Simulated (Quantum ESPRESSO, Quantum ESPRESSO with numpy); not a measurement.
Entries from a set of simulations; values are calculated unless marked as measured.

```cif
data_znh2
_symmetry_space_group_name_H-M 'P-3m1'
_symmetry_Int_Tables_number 164
_cell_length_a 2.7388
_cell_length_b 2.7388
_cell_length_c 4.2622
_cell_angle_alpha 90.000
_cell_angle_beta 90.000
_cell_angle_gamma 120.000
_cell_volume 27.69
loop_
_atom_site_label
_atom_site_type_symbol
_atom_site_symmetry_multiplicity
_atom_site_Wyckoff_symbol
_atom_site_fract_x
_atom_site_fract_y
_atom_site_fract_z
_atom_site_occupancy
Zn1 Zn 1 a 0.00000 0.00000 0.00000 1
H1 H 2 d 0.33333 0.66667 0.23108 1
_calc_subject 'Band extrema and thermoelectric coefficients of ZnH2 (invented, CdI2 type)'
_calc_method 'DFT PBEsol, scalar-relativistic, plane waves, GBRV ultrasoft pseudopotentials'
_calc_program 'Quantum ESPRESSO 7.5 and Quantum ESPRESSO with numpy post-processing'
_calc_settings_of_one_run 'cutoff 45 Ry, 9×9×6 k-mesh, fixed occupations, SCF threshold 1.00e-11 Ry'
_calc_cost '8 runs, 2 min in all on 4 MPI ranks of Arm Neoverse V1, shared host (the runs of this entry)'
_calc_notes 'The structure was built from a prototype and need not be the compound’s stable phase. Semilocal functionals usually give gaps that are too small, and light masses that are too light along with them. The structure was built on a prototype and is not known to exist; its stability against other structures was not tested.'
_calc_gap '1.686 eV, indirect'
_calc_valence_band_maximum 'Γ–K at 0.70'
_calc_conduction_band_minimum 'K'
_calc_electron_masses_m '0.214, 0.214, 1.54'
_calc_electron_valleys '2'
_calc_hole_masses_m '0.32, 0.569, 1.14'
_calc_hole_valleys '6'
_calc_seebeck_coefficient_at_300_k_n_type_1e19_cm_minus3_x_y_z '-247, -247, -246 µV/K'
_calc_seebeck_coefficient_at_300_k_p_type_1e19_cm_minus3_x_y_z '392, 392, 390 µV/K'
```

[Launcher and loader lines and one remark on files are left out of these logs.]

[Logs are printed without paths, hosts, clocks, repeated set-up lines and the standing remarks that a program may print on its own settings, such as how far it seeks lower states.]

[Hosts, paths, dates, database ids (printed as entryN), source tags and the programs' standing remarks are cut or masked in the printed files.]
